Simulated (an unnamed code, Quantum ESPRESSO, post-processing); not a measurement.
# 1T-SnI2, 1 layer in an electric field, part 2 of 2

Wanted: polarisability and gap of 1T-SnI2, 1 layer against a perpendicular field.

Quantum ESPRESSO 7.5; plane-wave DFT, LDA, GBRV ultrasoft pseudopotentials; geometry and cross-check by the unnamed code with PAW datasets.

So far. Step 13 (Bands along a path: field 0.4 V/Å): Along this path the valence top lies between K and Γ and the conduction bottom at Γ. Step 14 (Density by pp.x): The density integrates to 28.000 electrons, as the 28 of the input ask.

**17. Polarisability from the dipole between 0 and 0.1 V/A**

Read from the output:

- change of slope in the vacuum: 0.09999 eV/Å
- polarisability a cell: 8.146 Å³
- sheet polarisability 4πα/A: 5.632 Å

Table of change of the potential energy, second field less first by z:

z (Å), change of the potential energy, second field less first (eV) and a bar from the least value:
```
      0.0     -0.328 #######
      0.5     -0.607 
      1.0     -0.557 #
      1.5     -0.507 ###
      2.0     -0.457 ####
      2.5     -0.407 #####
      3.0     -0.357 ######
      3.5     -0.307 ########
      4.0     -0.257 #########
      4.5     -0.208 ##########
      5.0     -0.159 ###########
      5.5     -0.112 #############
      6.0     -0.071 ##############
      6.5     -0.040 ##############
      7.0     -0.023 ###############
      7.5     -0.014 ###############
      8.0     -0.010 ###############
      8.5     -0.007 ###############
      9.0     -0.004 ###############
      9.5      0.001 ###############
     10.0      0.005 ###############
     10.5      0.008 ################
     11.0      0.011 ################
     11.5      0.017 ################
     12.0      0.029 ################
     12.5      0.052 #################
     13.0      0.088 ##################
     13.5      0.132 ###################
     14.0      0.181 ####################
     14.5      0.230 #####################
     15.0      0.280 ######################
     15.5      0.330 ########################
     16.0      0.380 #########################
     16.5      0.430 ##########################
     17.0      0.480 ###########################
     17.5      0.530 #############################
     18.0      0.580 ##############################
     18.5      0.149 ###################
```

**18. Dipole against field**

The dipole along the normal, dipole moment by applied field:

```
applied field (V/Å)  dipole along the normal, dipole moment (e·Å)
              0.000                                             0
              0.100                                        0.0566
              0.200                                         0.113
              0.400                                         0.227
```

**19. The same in the unnamed code: field 0.1 V/Å**

As a check, the same structure is run in the unnamed code.

Level of this step: plane-wave DFT, PBE, unnamed-code PAW (unnamed code).

File input.yaml:

```yaml
crystal:
  lattice:
    - [4.5811350295, 0.0, 0.0]
    - [-2.2905675147, 3.9673793137, 0.0]
    - [0.0, 0.0, 18.788854382]
  atoms:
    - { symbol: I, position: [0.6666666667, 0.3333333333, 0.4019241352] }
    - { symbol: Sn, position: [0.0, 0.0, 0.5000000368] }
    - { symbol: I, position: [0.3333333333, 0.6666666667, 0.598075828] }
kpoints:
  mp_grid: { grid: [6, 6, 1] }
hamiltonian:
  xc: pbe
scf:
  occupations: { method: fermi_dirac, width: 0.054 }
  convergence: { dr2_threshold: 1.0e-09 }
efield:
  axis: 3
  dipole_correction: true
  ramp_position: 0.97
  ramp_width: 0.04
  amplitude: 0.1
output:
  write_potential: true
  write_density: true
  volumetric_format: npy
```

Run with:

```bash
dft run input.yaml --threads 4 --pin off --max-ram 8192MiB --backend cpu --events-out ev --progress --plain --runs-dir out
```

Elapsed: 2.7 s, on 4 threads of Arm Neoverse V1, shared host; peak memory 0.57 GiB; 10 s of CPU time.

Read from the output:

```
free energy             : -21051.6230 eV
Fermi energy            : -0.9371 eV
gap by band count       : 2.069 eV
dipole along the normal : 0.05663 e·Å
```

At 0.1 V/Å the unnamed code's dipole is 0.0566 e Å against 0.0566 from pw.x, under another functional.

**20. The same in the unnamed code: field -0.1 V/Å**

input.yaml is the input of step 19 with these lines changed:

```diff
@@ -21,3 +21,3 @@
   ramp_width: 0.04
-  amplitude: 0.1
+  amplitude: -0.1
 output:
```

Elapsed: 2.7 s, on 4 threads; peak memory 0.57 GiB.

Read from the output:

```
Fermi energy            : -0.9634 eV
dipole along the normal : -0.05660 e·Å
```

**21. Dipole against field, the unnamed code**

Dipole along the normal, dipole moment against applied field:

| applied field (V/Å) | dipole along the normal, dipole moment (e·Å) |
| --- | --- |
| -0.1000 | -0.0566 |
| 0.0000 | -3.5e-5 |
| 0.1000 | 0.0566 |

**22. Self-consistent run**

Level of this step: plane-wave DFT, LDA, GBRV ultrasoft pseudopotentials (Quantum ESPRESSO 7.5).

File f1.w0.in:

```
&control
  prefix = 'f1.w0'
  outdir = './out'
  pseudo_dir = './pseudo'
  calculation = 'scf'
  tprnfor = .true.
  tefield = .true.
  dipfield = .true.
/
&system
  ibrav = 0
  nat = 3
  ntyp = 2
  ecutwfc = 40
  ecutrho = 200
  occupations = 'smearing'
  smearing = 'fd'
  degauss = 0.004
  edir = 3
  emaxpos = 0.97
  eopreg = 0.04
  eamp = 0.00194469
/
&electrons
  conv_thr = 1e-09
  mixing_beta = 0.4
  electron_maxstep = 120
  mixing_mode = 'plain'
  diagonalization = 'ppcg'
/
ATOMIC_SPECIES
  I   126.9045  i_lda_v1.uspp.F.UPF
  Sn  118.7100  sn_lda_v1.4.uspp.F.UPF
CELL_PARAMETERS angstrom
  4.58113502946374 -0.00000000000000 0.00000000000000
  -2.29056751473187 3.96737931368238 -0.00000000000000
  0.00000000000000 0.00000000000000 18.78885438200000
ATOMIC_POSITIONS crystal
  I   0.666666666667 0.333333333333 0.401924135219
  Sn  0.000000000000 -0.000000000000 0.500000036772
  I   0.333333333333 0.666666666667 0.598075828009
K_POINTS automatic
  6 6 1 0 0 0
```

Run with:

```bash
OMP_NUM_THREADS=1 mpirun -n 4 pw.x -nk 2 -in f1.w0.in > f1.w0.out
```

The input was rejected at the start.

The fault put into the input: an eigensolver that this release has dropped (electrons.diagonalization = "ppcg").

The message: “iosys (1): PPCG diagonalization not supported anymore (Dec. 2024)”. This release no longer has that solver; david, paro or rmm-davidson serve.

**23. A check by hand**

α = Δp/E = (0.05657 − (0.00000)) e Å / 0.1 V/Å = 0.5657 e Å²/V; times e/(4πε₀) = 14.40 V Å this is 8.145 Å³. With A = 18.175 Å², 4πα/A = 5.632 Å.

**24. Outcome**

```yaml
polarisability_along_the_normal_a_cell: 8.15 Å³
sheet_polarisability_4pi_alpha_a: 5.63 Å
dipole_without_a_field: 0 e·Å
kohn_sham_ionisation_potential_upper_face: 6.27 eV
gap_along_the_path_at_0_v_a: 1.91 eV
gap_along_the_path_at_0p2_v_a: 1.91 eV
gap_along_the_path_at_0p4_v_a: 1.91 eV
```

**Reading.** The sheet answers a field with a polarisability of 8.15 Å³ a cell, or 4πα/A = 5.63 Å (LDA, GBRV ultrasoft). In pw.x the dipole follows the field linearly over the range tried. A perfect conductor 5.63 Å thick would screen alike; the outer atoms lie 3.69 Å apart. At 0.1 V/Å the sheet takes 0.563 eV off the potential drop. At 0.2 V/Å the gap along the path is unchanged within 0.01 eV. Quantum ESPRESSO and the unnamed code give 8.146 and 8.152 Å³ for the polarisability (pw.x from 0 and 0.1 V/Å, the unnamed code from ±0.1 V/Å, under PBE), which agree. The ions stay at their zero-field places, so this is the electrons' response alone. Semilocal gaps are too small, and in strong fields empty levels can belong to the vacuum. Spin-orbit coupling is left out; depending on the atoms that carry the levels of interest, it can split and shift them by tens to hundreds of meV.

[Logs are printed without paths, hosts, clocks, repeated set-up lines and the standing remarks that a program may print on its own settings, such as how far it seeks lower states.]

[Hosts, paths, dates, database ids (printed as entryN), source tags and the programs' standing remarks are cut or masked in the printed files.]

[Maps of the electrostatic potential energy from the unnamed code leave out the sawtooth potential of an applied field or a dipole correction, so their vacuum need not be flat; planar profiles and work functions include it.]
